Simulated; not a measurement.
```json
{"subject": "1T-MnSe2 bilayer (AA) in a perpendicular field", "lattice_ang": [[3.2993, -0.0, -0.0], [-1.6496, 2.8573, -0.0], [0.0, 0.0, 26.6504]], "atoms": [["Se", 0.6667, 0.3333, 0.3377], ["Mn", 0.0, 1.0, 0.3929], ["Se", 0.3333, 0.6667, 0.4466], ["Se", 0.6667, 0.3333, 0.5534], ["Mn", 1.0, 0.0, 0.6071], ["Se", 0.3333, 0.6667, 0.6623]], "method": "plane-wave DFT, LDA, built-in PAW (and 2 further levels or steps)", "program": "unnamed code", "settings_of_one_run": "cutoff 420 eV, 18×18×1 k-mesh, smearing width 0.02585 eV, collinear spin, 2 layers, stack 1T-MnSe2 bilayer (AA), PAW set soft 2, starting moments -0.04 2.29 -0.04 0.04 -2.29 0.04 μB", "cost": "11 runs, 15 min in all on 4 threads of Intel Xeon Platinum 8488C (Sapphire Rapids), shared host (the runs of this entry)", "notes": "The run is spin-polarised, with a total moment of 0.00 μB a cell (absolute 5.24). The program’s warnings: stability check not made and xc potential rough in thin density. There is no gap over 0.03 eV, with or without the field. Spin-orbit coupling is left out.", "results": {"gap_without_field": "none", "work_function_upper_face": "5.37 eV", "equivalent_conductor_thickness_atoms_held": "11.0 Å", "equivalent_conductor_thickness_atoms_relaxed": "11.0 Å"}}
```

[Logs are printed without paths, hosts, clocks, repeated set-up lines and the standing remarks that a program may print on its own settings, such as how far it seeks lower states.]

[Hosts, paths, dates, database ids (printed as entryN), source tags and the programs' standing remarks are cut or masked in the printed files.]

[Maps of the electrostatic potential energy from the program leave out the sawtooth potential of an applied field or a dipole correction, so their vacuum need not be flat; planar profiles and work functions include it.]
